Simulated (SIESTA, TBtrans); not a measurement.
# two Cu(111) faces with their outer planes 2.6 Å apart: electron transport, first of a series, part 2 of 4

Aim: the trend of the conductance over a series that starts from two Cu(111) faces with their outer planes 2.6 Å apart. The current runs along the third cell vector; the first and last atoms are layers of the leads.

SIESTA 5.4.2 and TBtrans 5.4.2; PBE, numerical atomic orbitals (DZP), PseudoDojo norm-conserving files converted to PSML; Green functions with half-infinite leads (the session's first sound run).

So far. Step 2 (Bulk run of the lead): SIESTA lists orbital radii in bohr. The longest on the lead's atoms, 6.29 bohr, is 3.33 Å, so two such orbitals overlap up to 6.66 Å; the nearest atoms of layers two apart are 8.54 Å apart. The projectors of the pseudopotentials let the Hamiltonian reach a little farther than the overlap. Step 3 (Self-consistent junction, 0 V, case gap 2.6 Å): This run is periodic; the leads' self-energies come in only at the next step.

In doubt: a PseudoDojo file used here is known to give poor structures and forces, which bears on pressures, cells, forces and phonons.

### 4. T(E) at 0 V, case gap 2.6 Å

This step: PBE, numerical atomic orbitals (DZP), PseudoDojo norm-conserving files converted to PSML; Hamiltonian of the periodic cell between leads' self-energies (TBtrans 5.4.2).

T(E) comes from the Green function of the saved Hamiltonian with both leads attached, energy by energy.

Input file TBT.fdf:

```
TS.Voltage 0 eV
TBT.HS DEV.TSHS
%block TBT.k
  20 0 0 0.0
  0 20 0 0.0
  0 0 1 0.0
%endblock TBT.k
%block TBT.Contour.line
  from -1.02 eV to 1.02 eV
  delta 0.04 eV
  method mid-rule
%endblock TBT.Contour.line
TBT.T.Bulk true
TBT.DOS.Gf true
TBT.T.Eig 0
TBT.Elecs.Eta 0.0001 eV
%include DEV.fdf
```

Started as:

```console
$ OMP_NUM_THREADS=1 mpirun -n 4 tbtrans TBT.fdf > s0.tbt0.out
```

The log of the run:

```text
[set-up: chosen lines alone; mixer, timer, moment and ruler lines and repeats of a warning are left out throughout]
                           *  WELCOME TO TBtrans  *
reinit: Reading from file TBT.fdf
reinit: System Label: DEV
tbt: Number of transport k-points = 202
tbt: Electronic temperature (reference)             =  300.0000 K
tbt: No applied bias
tbt:           >> Electrodes <<
tbt: >> Left
tbt:   Chemical shift                               =    0.000000 eV
tbt:   Electronic temperature                       =  300.000000 K
tbt:   Electrode self-energy imaginary Eta          =  0.1000E-03 eV
tbt: >> Right
tbt:   Chemical shift                               =    0.000000 eV
tbt:   Electronic temperature                       =  300.000000 K
tbt:   Electrode self-energy imaginary Eta          =  0.1000E-03 eV
ts:              >> TBtrans contour <<
 Left principal cell is perfect!
 Right principal cell is perfect!
Region (6): [A]-device
  [ 4 -- 9 ]
  [ 1 -- 3 ]
  [ 4 -- 6 ]
  [ 10 -- 12 ]
  [ 7 -- 9 ]
Region (4): [TRI] device region
tbt: [memory] sum of electrode and sparse: 4.015 MB
tbt: Estimated file size of DEV.TBT.nc: 9.089 MB
[...]
Currents (ensure entire Fermi function window):
Left -> Right, V [V] / I [A]:  0.00000     V /  0.00000     A
Left -> Right, V [V] / P [W]:  0.00000     V /  0.00000     W
```

Elapsed: 47 s, on 4 MPI ranks of Intel Xeon Platinum 8488C (Sapphire Rapids), shared host; peak memory 0.2 GiB.

This step gave:

| Property | Result |
| --- | --- |
| transmission at the Fermi level | 0.7053 |
| open channels of the lead | 0.8022 |
| conductance | 0.7046 G₀ |
| conductance per area | 9.52e14 S/m² |

One spin. Table of transmission by energy, zero at the Fermi level:

energy (eV), transmission and a bar from the least value:
```
   -1.000      0.557 
   -0.960      0.562 #
   -0.880      0.583 ####
   -0.840      0.590 #####
   -0.800      0.599 ######
   -0.720      0.618 #########
   -0.680      0.625 ##########
   -0.640      0.629 ###########
   -0.560      0.627 ###########
   -0.520      0.628 ###########
   -0.440      0.642 #############
   -0.400      0.647 ##############
   -0.360      0.651 ##############
   -0.280      0.667 #################
   -0.240      0.676 ##################
   -0.200      0.685 ###################
   -0.120      0.698 #####################
   -0.080      0.699 #####################
   -0.040      0.700 ######################
    0.000      0.705 ######################
    0.040      0.709 #######################
    0.080      0.710 #######################
    0.120      0.708 #######################
    0.200      0.710 #######################
    0.240      0.712 #######################
    0.280      0.714 ########################
    0.360      0.716 ########################
    0.400      0.717 ########################
    0.440      0.721 #########################
    0.520      0.727 ##########################
    0.560      0.726 ##########################
    0.640      0.723 #########################
    0.680      0.731 ##########################
    0.720      0.738 ###########################
    0.800      0.750 #############################
    0.840      0.753 ##############################
    0.880      0.755 ##############################
    0.960      0.754 ##############################
    1.000      0.756 ##############################
```

At the mean Fermi level; k in fractions of b1, b2. Transmission by k, the first 40 of 202 rows:

```
   k1         k2  weight         t
-0.45   1.74e-17   0.005    0.6978
 -0.4   3.68e-18   0.005    0.9034
-0.35  -1.00e-17   0.005    0.9236
 -0.3   1.25e-17   0.005    0.9409
-0.25   1.56e-17   0.005    0.9634
 -0.2   1.84e-18   0.005    0.9886
-0.15   6.27e-18   0.005    0.9984
 -0.1   9.21e-19   0.005    0.7625
-0.05   4.61e-19   0.005  2.69e-10
    0          0  0.0025  8.12e-11
  0.5  -3.11e-17  0.0025    0.7813
-0.45       0.05   0.005    0.7651
 -0.4       0.05   0.005    0.8617
-0.35       0.05   0.005    0.9144
 -0.3       0.05   0.005    0.9305
-0.25       0.05   0.005    0.9493
 -0.2       0.05   0.005    0.9736
-0.15       0.05   0.005    0.9962
 -0.1       0.05   0.005    0.9848
-0.05       0.05   0.005   5.22e-8
    0       0.05   0.005  2.69e-10
 0.05       0.05   0.005  2.69e-10
  0.1       0.05   0.005   5.21e-8
 0.15       0.05   0.005    0.9848
  0.2       0.05   0.005    0.9963
 0.25       0.05   0.005    0.9736
  0.3       0.05   0.005    0.9493
 0.35       0.05   0.005    0.9305
  0.4       0.05   0.005    0.9144
 0.45       0.05   0.005    0.8616
  0.5       0.05   0.005     0.765
-0.45        0.1   0.005    0.2488
 -0.4        0.1   0.005     0.713
-0.35        0.1   0.005    0.8892
 -0.3        0.1   0.005    0.9204
-0.25        0.1   0.005    0.9348
 -0.2        0.1   0.005    0.9542
-0.15        0.1   0.005    0.9785
 -0.1        0.1   0.005    0.9982
-0.05        0.1   0.005    0.9848
```

Mulliken DOS an atom, one spin over height of the atomic layer and energy from the Fermi level.

Values in states/eV, 22 rows by 6 columns, each cell a mean:
```
0.112 0.128 0.145 0.145 0.128 0.112
0.124 0.142 0.154 0.154 0.142 0.124
0.144 0.158 0.161 0.161 0.158 0.144
0.181 0.173 0.163 0.163 0.173 0.181
0.182 0.158 0.151 0.151 0.158 0.182
0.130 0.124 0.136 0.136 0.124 0.130
0.118 0.116 0.133 0.133 0.116 0.118
0.111 0.114 0.134 0.134 0.114 0.111
0.114 0.120 0.140 0.140 0.120 0.114
0.120 0.131 0.150 0.150 0.131 0.120
0.129 0.147 0.162 0.162 0.147 0.129
0.141 0.165 0.173 0.173 0.165 0.141
0.178 0.194 0.186 0.186 0.194 0.178
0.231 0.202 0.178 0.178 0.202 0.231
0.156 0.144 0.147 0.147 0.144 0.156
0.136 0.132 0.144 0.144 0.132 0.136
0.133 0.133 0.149 0.149 0.133 0.133
0.136 0.144 0.162 0.162 0.144 0.136
0.147 0.168 0.188 0.188 0.168 0.147
0.190 0.224 0.224 0.224 0.224 0.190
0.254 0.223 0.194 0.194 0.223 0.254
0.162 0.156 0.157 0.157 0.156 0.162
```
Columns: height of the atomic layer (Å) from 7.36 to 18.4 (not evenly spaced); rows upwards: energy from the Fermi level (eV) from -1 to 1.

One spin. The open channels of the lead by energy, zero at the Fermi level:

```
energy (eV)  open channels of the lead
     -1.000                      0.617
     -0.960                      0.652
     -0.880                      0.682
     -0.840                      0.682
     -0.800                      0.682
     -0.720                      0.712
     -0.680                      0.712
     -0.640                      0.712
     -0.560                      0.712
     -0.520                      0.697
     -0.440                      0.727
     -0.400                      0.727
     -0.360                      0.727
     -0.280                      0.787
     -0.240                      0.802
     -0.200                      0.802
     -0.120                      0.802
     -0.080                      0.802
     -0.040                      0.802
      0.000                      0.802
      0.040                      0.802
      0.080                      0.802
      0.120                      0.802
      0.200                      0.787
      0.240                      0.787
      0.280                      0.787
      0.360                      0.787
      0.400                      0.787
      0.440                      0.817
      0.520                      0.817
      0.560                      0.817
      0.640                      0.847
      0.680                      0.847
      0.720                      0.847
      0.800                      0.847
      0.840                      0.847
      0.880                      0.847
      0.960                      0.832
      1.000                      0.832
```

One spin; device region. Table of density of states, device by energy, zero at the Fermi level; read off at these points:

```
energy (eV)  density of states, device (states/eV)
     -1.000                                  0.924
     -0.920                                   1.08
     -0.880                                   1.36
     -0.840                                   1.59
     -0.800                                   1.32
     -0.720                                   1.05
     -0.640                                  0.923
     -0.600                                  0.881
     -0.520                                  0.805
     -0.440                                  0.839
     -0.360                                  0.789
     -0.320                                  0.911
     -0.240                                   1.29
     -0.160                                   1.16
     -0.120                                   1.07
     -0.040                                  0.947
      0.000                                  0.912
      0.040                                  0.879
      0.120                                  0.819
      0.160                                  0.782
      0.240                                  0.745
      0.320                                  0.717
      0.360                                  0.706
      0.440                                  0.770
      0.520                                  0.783
      0.600                                   1.04
      0.640                                   1.08
      0.720                                   1.01
      0.800                                  0.913
      0.880                                  0.840
      0.920                                  0.807
      1.000                                  0.757
```

The conductance is 0.705 G0. By hand: With G0 = 2e²/h = 77.48 µS, G = 0.705 × 77.48 µS = 54.6 µS, a resistance of 18.3 kΩ a cell. Per area that is a resistance of 0.00105 Ω µm², or 0.128 fΩ m² once the contact resistance of the lead's 0.8022 channels (thermal mean) is taken off.

### 5. The junction at zero bias, case gap 3.1 Å

This step: PBE, numerical atomic orbitals (DZP), PseudoDojo norm-conserving files converted to PSML; periodic run of the junction (SIESTA 5.4.2).

Changed here: gap 3.1 Å.

Input file DEV.fdf:

```
SystemLabel DEV
NumberOfAtoms 12
NumberOfSpecies 1
%block ChemicalSpeciesLabel
  1 29 Cu
%endblock ChemicalSpeciesLabel
LatticeConstant 1.0 Ang
%block LatticeVectors
  2.573869 0.000000 0.000000
  1.286934 2.229036 0.000000
  0.000000 0.000000 26.217105
%endblock LatticeVectors
AtomicCoordinatesFormat Ang
%block AtomicCoordinatesAndAtomicSpecies
  0.000000 0.000000 1.050777 1
  1.286934 0.743012 3.152332 1
  2.573869 1.486024 5.253887 1
  0.000000 0.000000 7.355442 1
  1.286934 0.743012 9.456997 1
  2.573869 1.486024 11.558552 1
  0.000000 0.000000 14.658552 1
  1.286934 0.743012 16.760107 1
  2.573869 1.486024 18.861662 1
  0.000000 0.000000 20.963217 1
  1.286934 0.743012 23.064772 1
  2.573869 1.486024 25.166327 1
%endblock AtomicCoordinatesAndAtomicSpecies
XC.Functional GGA
XC.Authors PBE
PAO.BasisSize DZP
PAO.EnergyShift 0.01 Ry
PAO.SplitNorm 0.15
Mesh.Cutoff 300 Ry
ElectronicTemperature 300 K
Spin non-polarized
MaxSCFIterations 200
SCF.MustConverge true
SCF.DM.Tolerance 0.0001
SCF.H.Tolerance 0.001 eV
SCF.Mixer.Method Pulay
SCF.Mixer.Weight 0.05
SCF.Mixer.History 10
WriteMullikenPop 1
%block kgrid.MonkhorstPack
  10 0 0 0.0
  0 10 0 0.0
  0 0 2 0.0
%endblock kgrid.MonkhorstPack
%block TS.Elecs
  Left
  Right
%endblock TS.Elecs
%block TS.Elec.Left
  HS ELEC.TSHS
  DM-init bulk
  chemical-potential Left
  semi-inf-direction -A3
  electrode-position 1
  bulk true
  Eta 0.0001 eV
  Out-of-core true
  tbt.Out-of-core false
%endblock TS.Elec.Left
%block TS.Elec.Right
  HS ELEC.TSHS
  DM-init bulk
  chemical-potential Right
  semi-inf-direction +A3
  electrode-position end -1
  bulk true
  Eta 0.0001 eV
  Out-of-core true
  tbt.Out-of-core false
%endblock TS.Elec.Right
%block TS.ChemPots
  Left
  Right
%endblock TS.ChemPots
%block TS.ChemPot.Left
  mu V/2
  contour.eq
    begin
      C-Left
      T-Left
    end
%endblock TS.ChemPot.Left
%block TS.Contour.C-Left
  part circle
  from -130.0 eV + V/2 to -10 kT + V/2
  points 40
  method g-legendre
%endblock TS.Contour.C-Left
%block TS.Contour.T-Left
  part tail
  from prev to inf
  points 10
  method g-fermi
%endblock TS.Contour.T-Left
%block TS.ChemPot.Right
  mu -V/2
  contour.eq
    begin
      C-Right
      T-Right
    end
%endblock TS.ChemPot.Right
%block TS.Contour.C-Right
  part circle
  from -130.0 eV - V/2 to -10 kT - V/2
  points 40
  method g-legendre
%endblock TS.Contour.C-Right
%block TS.Contour.T-Right
  part tail
  from prev to inf
  points 10
  method g-fermi
%endblock TS.Contour.T-Right
TS.Elecs.Neglect.Principal true
TS.Contours.Eq.Pole 2.5 eV
%block TS.Contours.nEq
  neq
%endblock TS.Contours.nEq
%block TS.Contour.nEq.neq
  part line
  from -|V|/2 - 5 kT to |V|/2 + 5 kT
  delta 0.02 eV
  method mid-rule
%endblock TS.Contour.nEq.neq
Diag.ParallelOverK true
SaveElectrostaticPotential true
DM.UseSaveDM true
SolutionMethod diagon
TS.HS.Save true
```

Started as:

```console
$ OMP_NUM_THREADS=1 mpirun -n 4 siesta DEV.fdf > s1.scf0.out
```

The log of the run:

```text
[...]
initatomlists: Number of atoms, orbitals, and projectors:     12   228   216
siesta: k-grid: Number of k-points = 116
Attempting to read DM from file... Failed...
InitMesh: MESH = 24 x 24 x 288 = 165888
[...]
iscf     Eharris(eV)        E_KS(eV)     FreeEng(eV)     dDmax    Ef(eV) dHmax(eV)
[...]
scf:   22   -61899.210731   -61899.210730   -61899.219540  0.000041 -1.113562  0.002637
   scf:   23   -61899.210730   -61899.210730   -61899.219540  0.000027 -1.113622  0.002158
   scf:   24   -61899.210735   -61899.210733   -61899.219541  0.000065 -1.113723  0.001225
   scf:   25   -61899.210737   -61899.210735   -61899.219541  0.000066 -1.113672  0.000790
[...]
SCF Convergence by DM+H criterion
max |DM_out - DM_in|         :     0.0000655336
max |H_out - H_in|      (eV) :     0.0007897744
SCF cycle converged after 25 iterations
siesta:         Total =  -61899.210735
siesta:         Fermi =      -1.113672
Job completed
```

Run time: 39 s. Hardware: 4 MPI ranks; peak memory 0.8 GiB.

Counted from each run's Fermi level, the end layer's on-site energies lie 0.020 eV from those of the bulk electrode, a small step on average.

### 6. Transmission at zero bias, case gap 3.1 Å

This step: PBE, numerical atomic orbitals (DZP), PseudoDojo norm-conserving files converted to PSML; Hamiltonian of the periodic cell between leads' self-energies (TBtrans 5.4.2).

TBT.fdf is that of step 4.

Started as:

```console
$ OMP_NUM_THREADS=1 mpirun -n 4 tbtrans TBT.fdf > s1.tbt0.out
```

The log of the run:

```text
[set-up: chosen lines alone; mixer, timer, moment and ruler lines and repeats of a warning are left out throughout]
                           *  WELCOME TO TBtrans  *
reinit: Reading from file TBT.fdf
reinit: System Label: DEV
tbt: Number of transport k-points = 202
tbt: Electronic temperature (reference)             =  300.0000 K
tbt: No applied bias
tbt:           >> Electrodes <<
tbt: >> Left
tbt:   Chemical shift                               =    0.000000 eV
tbt:   Electronic temperature                       =  300.000000 K
[...]
tbt:   Chemical shift                               =    0.000000 eV
tbt:   Electronic temperature                       =  300.000000 K
tbt:   Electrode self-energy imaginary Eta          =  0.1000E-03 eV
ts:              >> TBtrans contour <<
 Left principal cell is perfect!
 Right principal cell is perfect!
Region (6): [A]-device
  [ 4 -- 9 ]
  [ 1 -- 3 ]
  [ 4 -- 6 ]
  [ 10 -- 12 ]
  [ 7 -- 9 ]
Region (4): [TRI] device region
tbt: [memory] sum of electrode and sparse: 3.934 MB
tbt: Estimated file size of DEV.TBT.nc: 9.089 MB
[...]
Currents (ensure entire Fermi function window):
Left -> Right, V [V] / I [A]:  0.00000     V /  0.00000     A
Left -> Right, V [V] / P [W]:  0.00000     V /  0.00000     W
```

Run time: 51 s. Hardware: 4 MPI ranks; peak memory 0.2 GiB.

One spin. Table of transmission by energy, zero at the Fermi level:

```
energy (eV)  transmission
     -1.000         0.401
     -0.920         0.410
     -0.800         0.422
     -0.720         0.432
     -0.600         0.441
     -0.520         0.442
     -0.440         0.451
     -0.320         0.464
     -0.240         0.473
     -0.160         0.481
     -0.040         0.485
      0.000         0.489
      0.040         0.492
      0.160         0.495
      0.240         0.503
      0.320         0.509
      0.440         0.517
      0.520         0.520
      0.600         0.518
      0.720         0.522
      0.800         0.530
      0.920         0.536
      1.000         0.543
```

The conductance is 0.489 G0, 31 % under that of the case gap 2.6 Å. Per area that is a resistance of 0.00152 Ω µm², or 0.592 fΩ m² once the contact resistance of the lead's 0.8022 channels (thermal mean) is taken off.

### 7. Self-consistent junction, 0 V, case gap 3.6 Å

This step: PBE, numerical atomic orbitals (DZP), PseudoDojo norm-conserving files converted to PSML; periodic run of the junction (SIESTA 5.4.2).

Changed here: gap 3.6 Å.

Changes to DEV.fdf since step 5:

```diff
@@ -10,3 +10,3 @@
   1.286934 2.229036 0.000000
-  0.000000 0.000000 26.217105
+  0.000000 0.000000 26.717105
 %endblock LatticeVectors
@@ -20,8 +20,8 @@
   2.573869 1.486024 11.558552 1
-  0.000000 0.000000 14.658552 1
-  1.286934 0.743012 16.760107 1
-  2.573869 1.486024 18.861662 1
-  0.000000 0.000000 20.963217 1
-  1.286934 0.743012 23.064772 1
-  2.573869 1.486024 25.166327 1
+  0.000000 0.000000 15.158552 1
+  1.286934 0.743012 17.260107 1
+  2.573869 1.486024 19.361662 1
+  0.000000 0.000000 21.463217 1
+  1.286934 0.743012 23.564772 1
+  2.573869 1.486024 25.666327 1
 %endblock AtomicCoordinatesAndAtomicSpecies
```

Started as:

```console
$ OMP_NUM_THREADS=1 mpirun -n 4 siesta DEV.fdf > s2.scf0.out
```

The log of the run:

```text
[...]
initatomlists: Number of atoms, orbitals, and projectors:     12   228   216
siesta: k-grid: Number of k-points = 116
Attempting to read DM from file... Failed...
InitMesh: MESH = 24 x 24 x 288 = 165888
[...]
iscf     Eharris(eV)        E_KS(eV)     FreeEng(eV)     dDmax    Ef(eV) dHmax(eV)
[...]
scf:   26   -61898.913152   -61898.913151   -61898.922489  0.000029 -1.170234  0.001318
   scf:   27   -61898.913152   -61898.913152   -61898.922489  0.000022 -1.170216  0.001182
   scf:   28   -61898.913154   -61898.913153   -61898.922489  0.000046 -1.170104  0.001025
   scf:   29   -61898.913154   -61898.913154   -61898.922489  0.000033 -1.170173  0.000574
[...]
SCF Convergence by DM+H criterion
max |DM_out - DM_in|         :     0.0000329242
max |H_out - H_in|      (eV) :     0.0005743742
SCF cycle converged after 29 iterations
siesta:         Total =  -61898.913154
siesta:         Fermi =      -1.170173
Job completed
```

It took 44 s on 4 MPI ranks; peak memory 0.8 GiB.

Counted from each run's Fermi level, the end layer's on-site energies lie 0.021 eV from those of the bulk electrode, a small step on average.

(Continued in part 3 of 4.)

[Logs are printed without paths, hosts, clocks, repeated set-up lines and the standing remarks that a program may print on its own settings, such as how far it seeks lower states.]

[Hosts, paths, dates, database ids (printed as entryN), source tags and the programs' standing remarks are cut or masked in the printed files.]

[The hand estimate by Mott's formula is printed only where it lies within 25 % of the full integral.]
